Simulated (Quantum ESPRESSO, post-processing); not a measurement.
# 1T-HfTe2, 1 layer, stepped through biaxial strain, part 6 of 6

Aim: how the results for 1T-HfTe2, 1 layer change with biaxial strain.

Quantum ESPRESSO 7.5; plane-wave DFT, PBE, GBRV ultrasoft pseudopotentials.

So far. Step 8 (SCF with pw.x, -3 %): By band count these two levels touch or overlap: there is no gap, and they are no band edges. Step 9 (Relaxation with pw.x, 3 %): The relaxation lowers the energy by 8 meV an atom.

## Step 11: Relaxing the ions, 4 %

The input, m8.relax.in:

```
&control
  prefix = 'm8.relax'
  outdir = './out'
  pseudo_dir = './pseudo'
  nstep = 40
  forc_conv_thr = 0.0003
  calculation = 'relax'
  tstress = .true.
/
&system
  ibrav = 0
  nat = 3
  ntyp = 2
  ecutwfc = 50
  ecutrho = 250
  occupations = 'smearing'
  smearing = 'fd'
  degauss = 0.002
/
&electrons
  conv_thr = 1e-09
  mixing_beta = 0.4
  electron_maxstep = 120
  mixing_mode = 'plain'
/
&ions
/
ATOMIC_SPECIES
  Te  127.6000  te_pbe_v1.uspp.F.UPF
  Hf  178.4900  hf_pbe_v1.uspp.F.UPF
CELL_PARAMETERS angstrom
  4.14625112200000 0.00000000000000 0.00000000000000
  -2.07312556048000 3.59075880176000 0.00000000000000
  0.00000000000000 0.00000000000000 18.79314733000000
ATOMIC_POSITIONS crystal
  Te  0.666666666700 0.333333333300 0.406005557800
  Hf  0.000000000000 0.000000000000 0.500000000000
  Te  0.333333333300 0.666666666700 0.593994442200
K_POINTS automatic
  12 12 1 0 0 0
```

Launch:

```
$ OMP_NUM_THREADS=1 mpirun -n 4 pw.x -nk 4 -in m8.relax.in > m8.relax.out
```

Output:

```text
[banner, memory and clock lines left out]
Program PWSCF v.7.5 starts
[...]
Message from routine setup:
[...]
number of electrons       =        24.00
     number of Kohn-Sham states=           16
     kinetic-energy cutoff     =      50.0000  Ry
     charge density cutoff     =     250.0000  Ry
[...]
number of k points=    19  Fermi-Dirac smearing, width (Ry)=  0.0020
[...]
Dense  grid:   125963 G-vectors     FFT dimensions: (  40,  40, 180)
[...]
negative rho (up, down):  1.149E-01 0.000E+00
     Starting wfcs are   21 randomized atomic wfcs
[...]
negative rho (up, down):  1.115E-01 0.000E+00
[...]
estimated scf accuracy    <       1.19358083 Ry
[...]
negative rho (up, down):  1.110E-01 0.000E+00
[...]
estimated scf accuracy    <       0.18677559 Ry
[...]
negative rho (up, down):  1.116E-01 0.000E+00
[...]
estimated scf accuracy    <       0.03027245 Ry
[...]
negative rho (up, down):  1.123E-01 0.000E+00
[...]
estimated scf accuracy    <       0.02598354 Ry
[...]
negative rho (up, down):  1.124E-01 0.000E+00
[...]
estimated scf accuracy    <       0.02678406 Ry
[...]
negative rho (up, down):  1.126E-01 0.000E+00
[...]
estimated scf accuracy    <       0.00094475 Ry
[...]
negative rho (up, down):  1.127E-01 0.000E+00
[...]
estimated scf accuracy    <       0.00067453 Ry
[...]
negative rho (up, down):  1.128E-01 0.000E+00
[...]
estimated scf accuracy    <       0.00001987 Ry
[...]
negative rho (up, down):  1.128E-01 0.000E+00
[...]
estimated scf accuracy    <       0.00000378 Ry
[...]
negative rho (up, down):  1.128E-01 0.000E+00
[...]
estimated scf accuracy    <       0.00000010 Ry
[...]
negative rho (up, down):  1.128E-01 0.000E+00
[...]
estimated scf accuracy    <       0.00000002 Ry
[...]
negative rho (up, down):  1.128E-01 0.000E+00
[...]
estimated scf accuracy    <       0.00000006 Ry
[...]
negative rho (up, down):  1.128E-01 0.000E+00
[...]
estimated scf accuracy    <       0.00000002 Ry
[...]
negative rho (up, down):  1.128E-01 0.000E+00
[...]
estimated scf accuracy    <          1.1E-09 Ry
[...]
negative rho (up, down):  1.128E-01 0.000E+00
[...]
the Fermi energy is    -0.6350 ev
!    total energy              =    -212.13747074 Ry
     estimated scf accuracy    <          3.6E-10 Ry
     smearing contrib. (-TS)   =      -0.00008347 Ry
     internal energy E=F+TS    =    -212.13738727 Ry
[...]
one-electron contribution =    -481.00326828 Ry
     hartree contribution      =     240.19037757 Ry
     xc contribution           =    -104.42221562 Ry
     ewald contribution        =     133.09771906 Ry
     convergence has been achieved in  15 iterations
     negative rho (up, down):  1.128E-01 0.000E+00
[...]
Total force =     0.031091     Total SCF correction =     0.000025
[...]
negative rho (up, down):  1.128E-01 0.000E+00
[...]
negative rho (up, down):  1.128E-01 0.000E+00
[...]
negative rho (up, down):  1.128E-01 0.000E+00
[...]
estimated scf accuracy    <       0.00004007 Ry
[...]
negative rho (up, down):  1.128E-01 0.000E+00
[...]
estimated scf accuracy    <       0.00003272 Ry
[...]
negative rho (up, down):  1.128E-01 0.000E+00
[...]
estimated scf accuracy    <       0.00000127 Ry
[...]
negative rho (up, down):  1.128E-01 0.000E+00
[...]
estimated scf accuracy    <       0.00000137 Ry
[...]
negative rho (up, down):  1.128E-01 0.000E+00
[...]
estimated scf accuracy    <       0.00000010 Ry
[...]
negative rho (up, down):  1.128E-01 0.000E+00
[...]
the Fermi energy is    -0.6385 ev
!    total energy              =    -212.13836338 Ry
     estimated scf accuracy    <          2.6E-10 Ry
     smearing contrib. (-TS)   =      -0.00007121 Ry
     internal energy E=F+TS    =    -212.13829217 Ry
[...]
one-electron contribution =    -482.49029722 Ry
     hartree contribution      =     240.93493869 Ry
     xc contribution           =    -104.43327147 Ry
     ewald contribution        =     133.85033782 Ry
     convergence has been achieved in   6 iterations
     negative rho (up, down):  1.128E-01 0.000E+00
[...]
Total force =     0.026304     Total SCF correction =     0.000010
[...]
negative rho (up, down):  1.128E-01 0.000E+00
[...]
WARNING: bfgs curvature condition failed, Theta= 0.946
[...]
negative rho (up, down):  1.128E-01 0.000E+00
[...]
negative rho (up, down):  1.127E-01 0.000E+00
[...]
estimated scf accuracy    <       0.00005029 Ry
[...]
negative rho (up, down):  1.127E-01 0.000E+00
[...]
estimated scf accuracy    <       0.00003954 Ry
[...]
negative rho (up, down):  1.127E-01 0.000E+00
[...]
estimated scf accuracy    <       0.00000152 Ry
[...]
negative rho (up, down):  1.127E-01 0.000E+00
[...]
estimated scf accuracy    <       0.00000176 Ry
[...]
negative rho (up, down):  1.127E-01 0.000E+00
[...]
estimated scf accuracy    <       0.00000008 Ry
[...]
negative rho (up, down):  1.127E-01 0.000E+00
[...]
estimated scf accuracy    <          3.7E-09 Ry
[...]
negative rho (up, down):  1.127E-01 0.000E+00
[...]
estimated scf accuracy    <          2.7E-10 Ry
[...]
negative rho (up, down):  1.127E-01 0.000E+00
[...]
estimated scf accuracy    <          3.1E-10 Ry
[...]
negative rho (up, down):  1.127E-01 0.000E+00
[...]
estimated scf accuracy    <          1.5E-10 Ry
[...]
negative rho (up, down):  1.127E-01 0.000E+00
[...]
the Fermi energy is    -0.6424 ev
!    total energy              =    -212.13917305 Ry
     estimated scf accuracy    <          8.6E-12 Ry
     smearing contrib. (-TS)   =      -0.00005861 Ry
     internal energy E=F+TS    =    -212.13911444 Ry
[...]
one-electron contribution =    -484.12671083 Ry
     hartree contribution      =     241.75469691 Ry
     xc contribution           =    -104.44551895 Ry
     ewald contribution        =     134.67841843 Ry
     convergence has been achieved in  10 iterations
     negative rho (up, down):  1.127E-01 0.000E+00
[...]
Total force =     0.021014     Total SCF correction =     0.000006
[...]
negative rho (up, down):  1.127E-01 0.000E+00
[...]
negative rho (up, down):  1.127E-01 0.000E+00
[...]
negative rho (up, down):  1.127E-01 0.000E+00
[...]
estimated scf accuracy    <       0.00012012 Ry
[...]
negative rho (up, down):  1.127E-01 0.000E+00
[...]
estimated scf accuracy    <       0.00009931 Ry
[...]
negative rho (up, down):  1.127E-01 0.000E+00
[...]
estimated scf accuracy    <       0.00000348 Ry
[...]
negative rho (up, down):  1.127E-01 0.000E+00
[...]
estimated scf accuracy    <       0.00000467 Ry
[...]
negative rho (up, down):  1.127E-01 0.000E+00
[...]
estimated scf accuracy    <       0.00000011 Ry
[...]
negative rho (up, down):  1.127E-01 0.000E+00
[...]
estimated scf accuracy    <       0.00000014 Ry
[...]
negative rho (up, down):  1.127E-01 0.000E+00
[...]
estimated scf accuracy    <       0.00000001 Ry
[...]
negative rho (up, down):  1.127E-01 0.000E+00
[...]
estimated scf accuracy    <          3.2E-09 Ry
[...]
negative rho (up, down):  1.127E-01 0.000E+00
[...]
estimated scf accuracy    <          3.8E-10 Ry
[...]
negative rho (up, down):  1.127E-01 0.000E+00
[...]
the Fermi energy is    -0.6478 ev
!    total energy              =    -212.14004370 Ry
     estimated scf accuracy    <          2.1E-12 Ry
     smearing contrib. (-TS)   =      -0.00004225 Ry
     internal energy E=F+TS    =    -212.14000145 Ry
[...]
one-electron contribution =    -486.58113699 Ry
     hartree contribution      =     242.98431747 Ry
     xc contribution           =    -104.46402891 Ry
     ewald contribution        =     135.92084697 Ry
     convergence has been achieved in  10 iterations
     negative rho (up, down):  1.127E-01 0.000E+00
[...]
Total force =     0.012905     Total SCF correction =     0.000002
[...]
negative rho (up, down):  1.127E-01 0.000E+00
[...]
negative rho (up, down):  1.127E-01 0.000E+00
[...]
negative rho (up, down):  1.127E-01 0.000E+00
[...]
estimated scf accuracy    <       0.00029037 Ry
[...]
negative rho (up, down):  1.127E-01 0.000E+00
[...]
estimated scf accuracy    <       0.00023568 Ry
[...]
negative rho (up, down):  1.127E-01 0.000E+00
[...]
estimated scf accuracy    <       0.00000846 Ry
[...]
negative rho (up, down):  1.127E-01 0.000E+00
[...]
estimated scf accuracy    <       0.00001201 Ry
[...]
negative rho (up, down):  1.127E-01 0.000E+00
[...]
estimated scf accuracy    <       0.00000068 Ry
[...]
negative rho (up, down):  1.127E-01 0.000E+00
[...]
estimated scf accuracy    <       0.00000045 Ry
[...]
negative rho (up, down):  1.127E-01 0.000E+00
[...]
estimated scf accuracy    <       0.00000007 Ry
[...]
negative rho (up, down):  1.127E-01 0.000E+00
[...]
estimated scf accuracy    <          6.7E-09 Ry
[...]
negative rho (up, down):  1.127E-01 0.000E+00
[...]
estimated scf accuracy    <          6.7E-10 Ry
[...]
negative rho (up, down):  1.127E-01 0.000E+00
[...]
the Fermi energy is    -0.6549 ev
!    total energy              =    -212.14055956 Ry
     estimated scf accuracy    <          1.6E-12 Ry
     smearing contrib. (-TS)   =      -0.00002424 Ry
     internal energy E=F+TS    =    -212.14053532 Ry
[...]
one-electron contribution =    -490.26239350 Ry
     hartree contribution      =     244.82908381 Ry
     xc contribution           =    -104.49213367 Ry
     ewald contribution        =     137.78490804 Ry
     convergence has been achieved in  10 iterations
     negative rho (up, down):  1.127E-01 0.000E+00
[...]
Total force =     0.000448     Total SCF correction =     0.000001
[...]
negative rho (up, down):  1.127E-01 0.000E+00
[...]
negative rho (up, down):  1.127E-01 0.000E+00
[...]
negative rho (up, down):  1.127E-01 0.000E+00
[...]
estimated scf accuracy    <       0.00000037 Ry
[...]
negative rho (up, down):  1.127E-01 0.000E+00
[...]
estimated scf accuracy    <       0.00000028 Ry
[...]
negative rho (up, down):  1.127E-01 0.000E+00
[...]
estimated scf accuracy    <       0.00000001 Ry
[...]
negative rho (up, down):  1.127E-01 0.000E+00
[...]
estimated scf accuracy    <       0.00000001 Ry
[...]
negative rho (up, down):  1.127E-01 0.000E+00
[...]
estimated scf accuracy    <          3.3E-10 Ry
[...]
negative rho (up, down):  1.127E-01 0.000E+00
[...]
estimated scf accuracy    <          6.1E-10 Ry
[...]
negative rho (up, down):  1.127E-01 0.000E+00
[...]
the Fermi energy is    -0.6552 ev
!    total energy              =    -212.14056017 Ry
     estimated scf accuracy    <          4.3E-12 Ry
     smearing contrib. (-TS)   =      -0.00002373 Ry
     internal energy E=F+TS    =    -212.14053644 Ry
[...]
one-electron contribution =    -490.39469602 Ry
     hartree contribution      =     244.89537557 Ry
     xc contribution           =    -104.49315020 Ry
     ewald contribution        =     137.85193421 Ry
     convergence has been achieved in   7 iterations
     negative rho (up, down):  1.127E-01 0.000E+00
[...]
Total force =     0.000007     Total SCF correction =     0.000003
[...]
negative rho (up, down):  1.127E-01 0.000E+00
[...]
```

Wall time 2.6 min (4 MPI ranks of Arm Neoverse V1, shared host); peak memory 1.2 GiB; 10 min of CPU time.

Step by step:

| step | energy less that of the first step (eV) | largest force (eV/Å) |
| --- | --- | --- |
| 1 | 0.0000 | 0.5652 |
| 2 | -0.0121 | 0.4782 |
| 3 | -0.0232 | 0.3820 |
| 4 | -0.0350 | 0.2346 |
| 5 | -0.0420 | 0.0081 |
| 6 | -0.0420 | 0.0001 |

The atoms that moved most (Å):

| atom | dx | dy | dz | length |
| --- | --- | --- | --- | --- |
| Te1 | 0.000 | 0.000 | 0.073 | 0.073 |
| Te3 | 0.000 | 0.000 | -0.073 | 0.073 |

Final coordinates:

```cif
data_structure
_symmetry_space_group_name_H-M 'P 1'
_symmetry_Int_Tables_number 1
_cell_length_a 4.1463
_cell_length_b 4.1463
_cell_length_c 18.7931
_cell_angle_alpha 90.000
_cell_angle_beta 90.000
_cell_angle_gamma 120.000
_cell_volume 279.80
loop_
_atom_site_label
_atom_site_type_symbol
_atom_site_fract_x
_atom_site_fract_y
_atom_site_fract_z
_atom_site_occupancy
Te1 Te 0.66667 0.33333 0.40991 1
Hf2 Hf 0.00000 0.00000 0.50000 1
Te3 Te 0.33333 0.66667 0.59009 1
```

The relaxation lowers the energy by 14 meV an atom.

Read from the output:

```
free energy             : -2886.3194 eV
energy at zero smearing : -2886.3192 eV
Fermi energy            : -0.6552 eV
```

## Step 12: Ground state, 4 %

The input, m8.scf.in:

```
&control
  prefix = 'm8.scf'
  outdir = './out'
  pseudo_dir = './pseudo'
  calculation = 'scf'
  tprnfor = .true.
/
&system
  ibrav = 0
  nat = 3
  ntyp = 2
  ecutwfc = 40
  ecutrho = 200
  occupations = 'smearing'
  smearing = 'fd'
  degauss = 0.002
  nbnd = 16
/
&electrons
  conv_thr = 1e-09
  mixing_beta = 0.4
  electron_maxstep = 120
  mixing_mode = 'plain'
/
ATOMIC_SPECIES
  Te  127.6000  te_pbe_v1.uspp.F.UPF
  Hf  178.4900  hf_pbe_v1.uspp.F.UPF
CELL_PARAMETERS angstrom
  4.14625112200000 0.00000000000000 0.00000000000000
  -2.07312556048000 3.59075880176000 0.00000000000000
  0.00000000000000 0.00000000000000 18.79314733000000
ATOMIC_POSITIONS crystal
  Te  0.666666666700 0.333333333300 0.409914148300
  Hf  0.000000000000 0.000000000000 0.500000000000
  Te  0.333333333300 0.666666666700 0.590085851700
K_POINTS automatic
  12 12 1 0 0 0
```

Launch:

```
$ OMP_NUM_THREADS=1 mpirun -n 4 pw.x -nk 4 -in m8.scf.in > m8.scf.out
```

Output:

```text
[banner, memory and clock lines left out]
Program PWSCF v.7.5 starts
[...]
Message from routine setup:
[...]
number of electrons       =        24.00
     number of Kohn-Sham states=           16
     kinetic-energy cutoff     =      40.0000  Ry
     charge density cutoff     =     200.0000  Ry
[...]
number of k points=    19  Fermi-Dirac smearing, width (Ry)=  0.0020
[...]
Dense  grid:    90273 G-vectors     FFT dimensions: (  36,  36, 160)
[...]
negative rho (up, down):  1.126E-01 0.000E+00
     Starting wfcs are   21 randomized atomic wfcs
[...]
negative rho (up, down):  1.088E-01 0.000E+00
[...]
estimated scf accuracy    <       1.18280493 Ry
[...]
negative rho (up, down):  1.080E-01 0.000E+00
[...]
estimated scf accuracy    <       0.18741768 Ry
[...]
negative rho (up, down):  1.085E-01 0.000E+00
[...]
estimated scf accuracy    <       0.03214178 Ry
[...]
negative rho (up, down):  1.090E-01 0.000E+00
[...]
estimated scf accuracy    <       0.01956457 Ry
[...]
negative rho (up, down):  1.090E-01 0.000E+00
[...]
estimated scf accuracy    <       0.02152017 Ry
[...]
negative rho (up, down):  1.093E-01 0.000E+00
[...]
estimated scf accuracy    <       0.00080288 Ry
[...]
negative rho (up, down):  1.094E-01 0.000E+00
[...]
estimated scf accuracy    <       0.00049427 Ry
[...]
negative rho (up, down):  1.093E-01 0.000E+00
[...]
estimated scf accuracy    <       0.00001886 Ry
[...]
negative rho (up, down):  1.093E-01 0.000E+00
[...]
estimated scf accuracy    <       0.00000111 Ry
[...]
negative rho (up, down):  1.093E-01 0.000E+00
[...]
estimated scf accuracy    <       0.00000062 Ry
[...]
negative rho (up, down):  1.093E-01 0.000E+00
[...]
estimated scf accuracy    <       0.00000004 Ry
[...]
negative rho (up, down):  1.093E-01 0.000E+00
[...]
estimated scf accuracy    <       0.00000006 Ry
[...]
negative rho (up, down):  1.093E-01 0.000E+00
[...]
estimated scf accuracy    <       0.00000002 Ry
[...]
negative rho (up, down):  1.093E-01 0.000E+00
[...]
estimated scf accuracy    <          6.4E-09 Ry
[...]
negative rho (up, down):  1.093E-01 0.000E+00
[...]
the Fermi energy is    -0.6599 ev
!    total energy              =    -212.14009462 Ry
     estimated scf accuracy    <          5.9E-10 Ry
     smearing contrib. (-TS)   =      -0.00002351 Ry
     internal energy E=F+TS    =    -212.14007111 Ry
[...]
one-electron contribution =    -490.37825349 Ry
     hartree contribution      =     244.88251695 Ry
     xc contribution           =    -104.49626874 Ry
     ewald contribution        =     137.85193418 Ry
     convergence has been achieved in  15 iterations
     negative rho (up, down):  1.093E-01 0.000E+00
[...]
Total force =     0.000044     Total SCF correction =     0.000032
[...]
```

Elapsed: 23 s, on 4 MPI ranks; peak memory 1 GiB.

Numbers from this step:

```
free energy                          : -2886.3130 eV
energy at zero smearing              : -2886.3129 eV
Fermi energy                         : -0.6599 eV
valence top, on the run's zero       : -0.7441 eV
conduction bottom, on the run's zero : -0.5469 eV
gap by band count                    : 0.1971 eV
```

## Step 13: The series side by side

The series in one table, energies over the lowest:

| biaxial strain | energy (eV) | gap along the path (eV) | upper vacuum level over the valence top of the mesh (eV) | lower vacuum level over that top (eV) |
| --- | --- | --- | --- | --- |
| -4 % | 0.0692 | -0.8477 | - | - |
| -3 % | 0.0359 | -0.6844 | - | - |
| -2 % | 0.0153 | -0.5315 | - | - |
| -1 % | 0.0043 | -0.3945 | - | - |
| 0 % | 0.0000 | -0.2657 | - | - |
| 1 % | 0.0047 | -0.1363 | - | - |
| 2 % | 0.0195 | -0.01671 | - | - |
| 3 % | 0.0428 | 0.09149 | 4.816 | 4.816 |
| 4 % | 0.0738 | 0.197 | 4.918 | 4.918 |

## Step 14: Worked from the printed numbers

A parabola through the energies within ±2 % has E = 43.36 eV × ε² +0.087 eV × ε; for the curvature, over A = 13.765 Å² this is 43.36 × 1/13.765 × 16.02 = 50 N/m.

## Step 15: Summary of results

- C11 + C12: 50 N/m
- gap along the path, at -4 % and at 4 %: -0.85, 0.20 eV

In words: The series holds 9 members; C11 + C12: 50 N/m (PBE, GBRV ultrasoft). The energy is lowest near zero strain. From -4 % to 4 % the gap along the path rises from -0.85 to 0.20 eV. At -4 %, -3 %, -2 %, -1 %, 0 %, 1 % and 2 % the bands touch or overlap (a gap of zero or below by band count): the sheet is a semimetal or metal there, levels over a valence top are left blank, and fits across such a change are rough. Semilocal gaps are too small; the 1×1 cell can't ripple over many cells under compression as a free sheet would. No spin-orbit coupling.

[Logs are printed without paths, hosts, clocks, repeated set-up lines and the standing remarks that a program may print on its own settings, such as how far it seeks lower states.]

[Hosts, paths, dates, database ids (printed as entryN), source tags and the programs' standing remarks are cut or masked in the printed files.]

[Maps of the electrostatic potential energy from the unnamed code leave out the sawtooth potential of an applied field or a dipole correction, so their vacuum need not be flat; planar profiles and work functions include it.]
